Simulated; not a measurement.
# Si2MoN4 (MoSi2N4 type monolayer): band gap by G0W0 on PBEsol, part 2 of 3

Wanted: the fundamental gap of Si2MoN4 (MoSi2N4 type monolayer) with a many-body correction, and what it costs.

PBEsol, then G0W0 on it, plane waves, PAW. Known limits of the many-body steps: not at the basis limit; coarse mesh for a sheet; no spin-orbit coupling.

So far: Starting point; Relaxation.

### Step 3. Bands along the symmetry lines

Levels along a band path, at the cheap level, show where the edges lie and whether the meshes to come will hold them.

This step: DFT, PBEsol, plane waves, PAW; PAW set soft_1.

The cell differs from the one that the last finished run ended in (c 41.200 → 37.100 Å).

input.yaml reads:

```yaml
crystal:
  lattice:
    - [2.8780340229, 0.0, 0.0]
    - [-1.4390170115, 2.4924505768, 0.0]
    - [0.0, 0.0, 37.1]
  atoms:
    - { symbol: Mo, position: [0.0, 0.0, 0.5] }
    - { symbol: "N", position: [0.3333333333, 0.6666666667, 0.5332612056] }
    - { symbol: "N", position: [0.3333333333, 0.6666666667, 0.4667387944] }
    - { symbol: Si, position: [0.3333333333, 0.6666666667, 0.5800318078] }
    - { symbol: Si, position: [0.3333333333, 0.6666666667, 0.4199681922] }
    - { symbol: "N", position: [0.6666666667, 0.3333333333, 0.593824925] }
    - { symbol: "N", position: [0.6666666667, 0.3333333333, 0.406175075] }
  periodic: [true, true, false]
kpoints:
  mp_grid: { grid: [9, 9, 1] }
  band_path:
    path:
      - [0, 0, 0]
      - [0.5, 0, 0]
      - [0.3333333333333, 0.3333333333333, 0]
      - [0, 0, 0]
    npoints: 10
hamiltonian:
  xc: pbesol
  pseudopotentials: { kind: paw, paw: { folder: soft_1 }, xc_functional: pbe }
scf:
  occupations: { method: fermi_dirac, width: 0.02 }
  n_extra_bands: 6
output:
  eigenvalues: true
  forces: true
  stress: true
  write_density: true
  write_potential: true
  elf: true
  volumetric_format: npy
```

Command:

```console
dft run input.yaml --threads 2 --pin off --max-ram 92160MiB --backend cuda --events-out ev --progress --plain --runs-dir out --devices 1 --max-vram 13GiB
```

Numbers of over 12 decimals in the logs are rounded to 6 here.

Output:

```text
[...]
GPUs: using 1 of 1 available (devices: 1).
[...]
GPU FFT provider: cuFFT
GPU libraries: cuBLAS 13.8.2, cuFFT 12.4.0, cuSOLVER 12.3.4
Crystal: 7 atoms, lattice volume = 266.132 Å³
Basis set: ecut = 420 eV, 5223 PW (Γ), exchange–correlation on 40×40×500 points (8 copies of the dense FFT grid, shifted against one another)
Bands: 27, of which v1, the nominal top of the filled ones, is band 21 counted from 1 (20 counted from 0)
Symmetry: 12 space group operations
[...]
k-points: 12 of 81 (time reversal used)
[...]
GPU buffer pool allocated for 100000 grid points (all kernels)
[...]
SCF iter   1: F=—  HF=-7671.175389 eV  |F-HF|=—  |Δ(HF+E_count)|=         —  Δρ=1.04e-1  dr2=3.38e1  ethr=3.10e-3  ⟨swp⟩=16.2  Hψ=3078  notcnv=0
[...]
SCF iter  11: F=-7661.928201 eV  HF=-7661.928201 eV  |F-HF|=1.82e-8  |Δ(HF+E_count)|=   6.40e-8  Δρ=2.05e-6  dr2=2.89e-8  ethr=2.38e-10  ⟨swp⟩=28.8  Hψ=5014  notcnv=0
SCF 1 converged in 11 iterations: F = -7661.928201 eV  dr2 = 2.89e-8
[...]
NSCF: frozen V_eff on 31 k-points, pencils in batches of 32, up to order 120
WARN: The output density's exchange-correlation potential varies sharply where the density is thin. Do not read a vacuum level from v_tot or v_xc, or from such a field of the output density. On a cell that repeats whose density bears no net charge and no dipole along the vacuum's axis use v_es (v_loc + v_h of the components); under efield.dipole_correction with no amplitude use v_es + v_field, which holds any externa [...]
SCF converged after 11 iterations
Free energy (F): -7661.928201 eV
[...]
Internal energy: -7661.928201 eV  (E = F + TS)
E sigma→0 (E₀):  -7661.928201 eV
Fermi energy:    -4.531044 eV
[...]
--- Forces (eV/Å), atoms counted from 1 ---
  atom   1  Mo     0.00000000    -0.00000000     0.00000000
  atom   2  N      0.00000000    -0.00000000     0.02020128
  atom   3  N      0.00000000    -0.00000000    -0.02020128
  atom   4  Si     0.00000000    -0.00000000     0.08698718
  atom   5  Si     0.00000000    -0.00000000    -0.08698718
  atom   6  N      0.00000000     0.00000000     0.03716845
  atom   7  N      0.00000000     0.00000000    -0.03716845
  max |Σ_I F_I| component: 3.89e-16 eV/Å
--- 2D stress c σ (N/m, compression-positive) ---
        3.291772       0.000000       0.000000
        0.000000       3.291772       0.000000
        0.000000       0.000000       0.000000
  P = ½ c Tr σ = 3.2918 N/m
--- Band table (eV; the first three rows and the last of 12) ---
  k-point 0: bands = [... 17 lower, -8.0668, -8.0668, -7.7987, -5.4136, -2.5556, -2.5556, -2.2553, -2.2553, ... 2 higher]
  k-point 1: bands = [... 17 lower, -8.3326, -8.3038, -7.5922, -5.6818, -2.7313, -2.6006, -2.3279, -1.9202, ... 2 higher]
  k-point 2: bands = [... 17 lower, -8.7347, -8.6495, -7.7259, -6.4325, -2.6587, -2.6446, -2.0436, -1.2107, ... 2 higher]
  k-point 11: bands = [... 17 lower, -8.5205, -8.0707, -7.6993, -5.7795, -3.6346, -1.2161, -0.3812, -0.2493, ... 2 higher]
```

Run time: 7 s. Hardware: 1 × NVIDIA H100 80GB HBM3 (shared by 6 runs) with 2 threads of AMD EPYC 7R13 (Zen 3), shared host; peak memory 0.99 GiB; 5.7 s of CPU time.

In the SCF lines HF is the Harris–Foulkes energy and dr2 the Hartree energy of the density residual, in eV; the loop may stop once dr2 is under the threshold and the program's other checks hold. Hψ counts applications of the Hamiltonian.

This step gave:

```yaml
filled_bands: 21
gap: 1.779 eV
valence_top_at: Γ
conduction_bottom_at: K
least_direct_gap: 2.145 eV
cell_height: 37.1 Å
thickness_between_outer_atoms: 6.962 Å
ionisation_potential_top_face: 5.414 eV
electron_affinity_top_face: 3.635 eV
```

The gap is indirect, with the least direct gap 0.37 eV higher.

The electronic bands at the labelled points (eV, zero at the top of the highest nominally filled band):

| point | band 18 | band 19 | band 20 | band 21 | band 22 | band 23 | band 24 | band 25 |
| --- | --- | --- | --- | --- | --- | --- | --- | --- |
| Γ | -2.65 | -2.65 | -2.39 | 0.00 | 2.86 | 2.86 | 3.16 | 3.16 |
| halfway | -3.40 | -3.05 | -2.32 | -1.17 | 2.76 | 2.81 | 3.43 | 4.38 |
| M | -2.81 | -2.03 | -1.97 | -1.07 | 2.33 | 2.85 | 3.21 | 3.57 |
| halfway | -3.23 | -2.49 | -2.12 | -0.77 | 2.50 | 3.62 | 3.91 | 4.26 |
| K | -3.11 | -2.66 | -2.29 | -0.37 | 1.78 | 4.20 | 5.03 | 5.16 |
| halfway | -2.97 | -2.77 | -2.36 | -1.36 | 2.78 | 3.02 | 3.59 | 4.62 |
| Γ | -2.65 | -2.65 | -2.39 | 0.00 | 2.86 | 2.86 | 3.16 | 3.16 |

ELF in the ca plane at fractional y = 0.667, with atoms of N and Si within 0.2 Å of it. It is the smooth field of the valence electrons, not physical close to the nuclei.

Values, 5 rows by 16 columns, each cell a mean:
```
0.00 0.00 0.00 0.08 0.51 0.69 0.22 0.14 0.33 0.19 0.12 0.46 0.68 0.30 0.02 0.00
0.00 0.00 0.00 0.05 0.41 0.69 0.31 0.48 0.27 0.35 0.40 0.47 0.65 0.21 0.01 0.00
0.00 0.00 0.00 0.01 0.17 0.33 0.55 0.65 0.39 0.59 0.72 0.34 0.31 0.06 0.00 0.00
0.00 0.00 0.00 0.01 0.12 0.25 0.61 0.51 0.42 0.54 0.68 0.37 0.21 0.05 0.00 0.00
0.00 0.00 0.00 0.03 0.32 0.62 0.39 0.67 0.29 0.49 0.59 0.43 0.58 0.15 0.01 0.00
```
Columns run along c (16.0 Å, from fractional 0.27 to 0.70 of the cell), rows up along a (2.9 Å). Atoms in or near the plane, at fractional coordinates: N at (0.53, 0.33), N at (0.47, 0.33), Si at (0.58, 0.33), Si at (0.42, 0.33).

Valence density in the ca plane at fractional y = 0.667, with atoms of N and Si within 0.2 Å of it. It is the smooth field of the valence electrons, not physical close to the nuclei.

Values in e/Å³, 5 rows by 16 columns, each cell a mean:
```
0.0 0.0 0.0 0.0 0.0 0.0 0.0 0.4 0.5 0.1 0.3 1.1 0.3 0.1 0.5 0.4
0.0 0.0 0.0 0.0 0.0 0.0 0.0 0.3 0.5 0.3 0.5 0.7 0.5 0.3 0.5 0.3
0.0 0.0 0.0 0.0 0.0 0.0 0.0 0.2 0.3 1.1 2.2 0.5 2.2 1.1 0.3 0.2
0.0 0.0 0.0 0.0 0.0 0.0 0.0 0.2 0.2 1.5 2.7 0.5 2.7 1.5 0.2 0.2
0.0 0.0 0.0 0.0 0.0 0.0 0.0 0.3 0.4 0.4 0.9 0.6 0.9 0.4 0.4 0.3
```
Columns run along c (16.0 Å, from fractional 0.20 to 0.63 of the cell), rows up along a (2.9 Å). Atoms in or near the plane, at fractional coordinates: N at (0.53, 0.33), N at (0.47, 0.33), Si at (0.58, 0.33), Si at (0.42, 0.33).

### Step 4. One-shot GW

G0W0 replaces the xc potential by the self-energy, built once from these orbitals. Only a window of levels is corrected, while the sums run over the empty bands that the input names. This step takes PAW set soft_1 files.

This step: G0W0 on PBEsol, plane waves, PAW; PAW set soft_1.

input.yaml, the sections that differ from step 3:

```yaml
kpoints:
  mp_grid: { grid: [9, 9, 1] }
scf:
  occupations: { method: fixed }
  convergence: { dr2_threshold: 1.0e-10 }
gw:
  n_empty_bands: 316
  ecut_chi: 65.0
  qp_bands: [v2, c2]
  qp_kpoints: band_edges
  screening: { model: contour_deformation }
# crystal, hamiltonian: as in step 3
# output: removed
```

Output:

```text
GPUs: using 1 of 1 available (devices: 1).
[...]
GPU FFT provider: cuFFT
GPU libraries: cuBLAS 13.8.2, cuFFT 12.4.0, cuSOLVER 12.3.4
Crystal: 7 atoms, lattice volume = 266.132 Å³
Basis set: ecut = 420 eV, 5223 PW (Γ)
Bands: 28, of which v1, the nominal top of the filled ones, is band 21 counted from 1 (20 counted from 0)
Symmetry: 12 space group operations
[...]
k-points: 12 of 81 (time reversal used)
[...]
GPU buffer pool allocated for 100000 grid points (all kernels)
[...]
SCF iter   1: F=—  HF=-7671.174747 eV  |F-HF|=—  |Δ(HF+E_count)|=         —  Δρ=1.04e-1  dr2=3.38e1  ethr=3.10e-3  ⟨swp⟩=8.3  Hψ=2339  notcnv=0  defer=58
[...]
SCF iter  14: F=-7661.928161 eV  HF=-7661.928161 eV  |F-HF|=7.19e-11  |Δ(HF+E_count)|=  5.13e-10  Δρ=9.60e-8  dr2=2.60e-11  ethr=1.00e-12  ⟨swp⟩=22.2  Hψ=2841  notcnv=0
SCF 1 converged in 14 iterations: F = -7661.928161 eV  dr2 = 2.60e-11
[...]
the band table was solved once the SCF had ended and its energy, with any forces and stress, was formed, with the checks that follow a solve (2455 applications of the Hamiltonian). They found nothing against the state; the energy, forces and stress were not computed again (output.eigenvalues in the input reference)
[...]
NSCF: frozen V_eff on 12 k-points
G₀W₀ screening: q 1/12
[... further progress lines ...]
[...]
SCF converged after 14 iterations
Free energy (F): -7661.928161 eV
[...]
Internal energy: -7661.928161 eV  (E = F + TS)
E sigma→0 (E₀):  -7661.928161 eV
Fermi energy:    -5.413281 eV
[...]
--- Band table (eV; the first three rows and the last of 12) ---
  k-point 0: bands = [... 17 lower, -8.0665, -8.0665, -7.7984, -5.4133, -2.5552, -2.5552, -2.2549, -2.2549, ... 3 higher]
  k-point 1: bands = [... 17 lower, -8.3322, -8.3034, -7.5919, -5.6815, -2.7310, -2.6003, -2.3275, -1.9199, ... 3 higher]
  k-point 2: bands = [... 17 lower, -8.7344, -8.6491, -7.7256, -6.4322, -2.6584, -2.6442, -2.0433, -1.2104, ... 3 higher]
  k-point 11: bands = [... 17 lower, -8.5201, -8.0704, -7.6990, -5.7792, -3.6343, -1.2158, -0.3809, -0.2489, ... 3 higher]
  ° read free of the cell's end (the report's vacuum.weakly_bound_levels)
--- G₀W₀: contour deformation, 6 samples at zero and on the imaginary axis and 2 off it, 81 q-points, 316 empty bands' worth ---
  eigenvalues of the whole cell's RPA ε∞ on this k-mesh (on a slab, of 1 + 4πα/V) = 1.2058, 3.1210, 3.1210; static W/v taken at q = 0 is 0.503129
  bands read: the sum over 337 bands ends inside a degenerate multiplet in 1 slot, whose members it reads at an even weight; the widest, k=0: bands 337 to 338 (counted from 1) at 1/2 each
  gw.qp_kpoints: band_edges: 9 of 12 stored k-points solved, in 1 pass; an edge of the gap read off the rows below is read off those points alone
    valence top: of the k-points left out ik 7 came nearest to being solved in a further pass, in band 21 (counted from 1, as in the quasiparticle table): it holds the edge there only if its correction is more favourable than any solved in that band by at least 1.127 eV; those differ by 0.232 eV
    conduction bottom: of the k-points left out ik 9 came nearest to being solved in a further pass, in band 22 (counted from 1, as in the quasiparticle table): it holds the edge there only if its correction is more favourable than any solved in that band by at least 0.876 eV; those differ by 0.186 eV
    ik  band        ε_KS         Σx   Σc(E_QP)       V_xc       Z   E_QP_lin       E_QP  E_QP is
     0    20     -7.7984   -21.1889     3.5211   -17.3098  0.7602    -8.1588    -8.1564  root
     0    21     -5.4133   -20.9622     1.2004   -19.9473  0.7621    -5.2282    -5.2278  root
     0    22     -2.5552   -15.1892    -3.8583   -20.2128  0.7532    -1.3578    -1.3900  root
     0    23     -2.5552   -15.1892    -3.8583   -20.2128  0.7532    -1.3578    -1.3900  root
     1    20     -7.5919   -21.6609     3.4750   -17.9532  0.7600    -7.8256    -7.8246  root
     1    21     -5.6815   -21.0436     1.3937   -19.8173  0.7595    -5.5145    -5.5141  root
     1    22     -2.7310   -14.4920    -3.8257   -19.4341  0.7623    -1.5874    -1.6146  root
     1    23     -2.6003   -15.3018    -3.8855   -20.3526  0.7537    -1.4031    -1.4350  root
     2    20     -7.7256   -21.4283     3.5119   -17.6155  0.7579    -8.0282    -8.0265  root
     2    21     -6.4322   -20.6290     1.5874   -19.1592  0.7538    -6.3148    -6.3145  root
     2    22     -2.6584   -15.6201    -4.0324   -20.8247  0.7542    -1.4542    -1.4863  root
     2    23     -2.6442   -14.7526    -3.8791   -19.7453  0.7609    -1.5022    -1.5306  root
     3    20     -7.6421   -21.2792     3.5150   -17.3682  0.7586    -8.0413    -8.0382  root
     3    21     -6.7285   -20.2819     1.7071   -18.6185  0.7550    -6.6848    -6.6847  root
     3    22     -2.5359   -16.2752    -4.3813   -21.8565  0.7512    -1.2999    -1.3358  root
     3    23     -2.5030   -14.2002    -4.1266   -19.4530  0.7615    -1.3457    -1.3767  root
     4    20     -7.4271   -21.3983     3.5569   -17.4028  0.7598    -7.8693    -7.8657  root
     4    21     -6.5269   -20.1439     1.6699   -18.4893  0.7617    -6.5116    -6.5116  root
     4    22     -2.9705    -8.7592    -4.1769   -13.9503  0.7990    -1.9377    -1.9563  root
     4    23     -2.5204   -10.0978    -4.2630   -15.4536  0.7860    -1.4022    -1.4276  root
     5    20     -7.5875   -21.8280     3.4773   -18.1574  0.7585    -7.7816    -7.7809  root
     5    21     -6.2140   -20.8684     1.5707   -19.4331  0.7552    -6.0789    -6.0786  root
     5    22     -2.7634   -14.8965    -3.8524   -19.8705  0.7608    -1.6143    -1.6418  root
     5    23     -2.5604   -15.3776    -3.9778   -20.5114  0.7543    -1.3720    -1.4044  root
     8    20     -7.4193   -21.5520     3.5838   -17.5413  0.7594    -7.8497    -7.8463  root
     8    21     -6.3222   -20.6832     1.6265   -19.1547  0.7608    -6.2243    -6.2241  root
     8    22     -2.6312   -16.9112    -4.2195   -22.3092  0.7478    -1.4162    -1.4527  root
     8    23     -2.4139    -9.2973    -4.3185   -14.6713  0.7913    -1.3363    -1.3586  root
    10    20     -7.7647   -21.4235     3.6197   -17.3248  0.7562    -8.2481    -8.2436  root
    10    21     -6.1558   -20.9051     1.4000   -19.6867  0.7597    -5.9747    -5.9742  root
    10    22     -3.1101   -17.1830    -3.6315   -21.9550  0.7534    -1.9413    -1.9696  root
    10    23     -1.4019   -16.0461    -5.0352   -22.2595  0.7346    -0.1728    -0.2237  root
    11    20     -7.6990   -21.0090     3.2692   -17.2421  0.7589    -8.2015    -8.1966  root
    11    21     -5.7792   -20.8284     1.0468   -20.0292  0.7631    -5.5323    -5.5315  root
    11    22     -3.6343   -17.2570    -3.2184   -21.5794  0.7586    -2.5081    -2.5304  root
    11    23     -1.2158   -15.9685    -5.1106   -22.2393  0.7325    -0.0050    -0.0556  root
```

Wall time 60 s (1 × NVIDIA H100 80GB HBM3 (shared by 6 runs) with 2 threads); peak memory 1.7 GiB.

Numbers from this step:

- bands summed: 337
- plane waves in the screening matrix: 283
- q-points in the mesh: 81
- G0W0 gap on the mesh: 2.697 eV
- k of the valence top: 0, 0, 0
- k of the conduction bottom: 0.3333, 0.3333, 0
- starting gap on the mesh: 1.779 eV
- Z at the valence top: 0.7621
- Z at the conduction bottom: 0.7586
- least direct G0W0 gap on the computed points: 3.001 eV

The gap on the mesh goes from 1.78 eV to 2.70 eV, a correction of +0.92 eV. Between the two edge states, bare exchange in place of the xc potential would open the gap by 5.34 eV, and correlation takes back 4.42 eV.

Limits: finite bands, cutoff and mesh; coarse mesh for a sheet; no spin-orbit coupling. v1 is the top filled band, c1 the lowest empty one. Levels before and after the correction, in eV, zero at the valence-band top of each column:

|  | conduction bottom | valence top |
| --- | --- | --- |
| Kohn-Sham | 1.78 | 0.00 |
| G0W0 | 2.70 | 0.00 |

|  | level | occupation | energy (eV) |
| --- | --- | --- | --- |
| Kohn-Sham | Γ v2 | 2 | -2.385 |
| Kohn-Sham | Γ v1 | 2 | 0.000 |
| Kohn-Sham | Γ c1-c2 | 0 | 2.858 |
| Kohn-Sham | (0.333 0.333 0) v2 | 2 | -2.286 |
| Kohn-Sham | (0.333 0.333 0) v1 | 2 | -0.366 |
| Kohn-Sham | (0.333 0.333 0) c1 | 0 | 1.779 |
| Kohn-Sham | (0.333 0.333 0) c2 | 0 | 4.197 |
| G0W0 | Γ v2 | 2 | -2.929 |
| G0W0 | Γ v1 | 2 | 0.000 |
| G0W0 | Γ c1-c2 | 0 | 3.838 |
| G0W0 | (0.333 0.333 0) v2 | 2 | -2.969 |
| G0W0 | (0.333 0.333 0) v1 | 2 | -0.304 |
| G0W0 | (0.333 0.333 0) c1 | 0 | 2.697 |
| G0W0 | (0.333 0.333 0) c2 | 0 | 5.172 |

[end of part 2 of 3]

[Paths, hosts, dates, memory and timing lines, banners, echoed tables and standing remarks are left out of the program output.]

[Logs are printed without paths, hosts, clocks, repeated set-up lines and the standing remarks that a program may print on its own settings, such as how far it seeks lower states.]

[Runs of the session that timed out or met a known fault of the program may be left out.]

[Cells called generated may have been cut or substituted from an entry of the Crystallography Open Database or the Materials Project.]

[Hosts, paths, dates, database ids (printed as entryN), source tags and the programs' standing remarks are cut or masked in the printed files.]
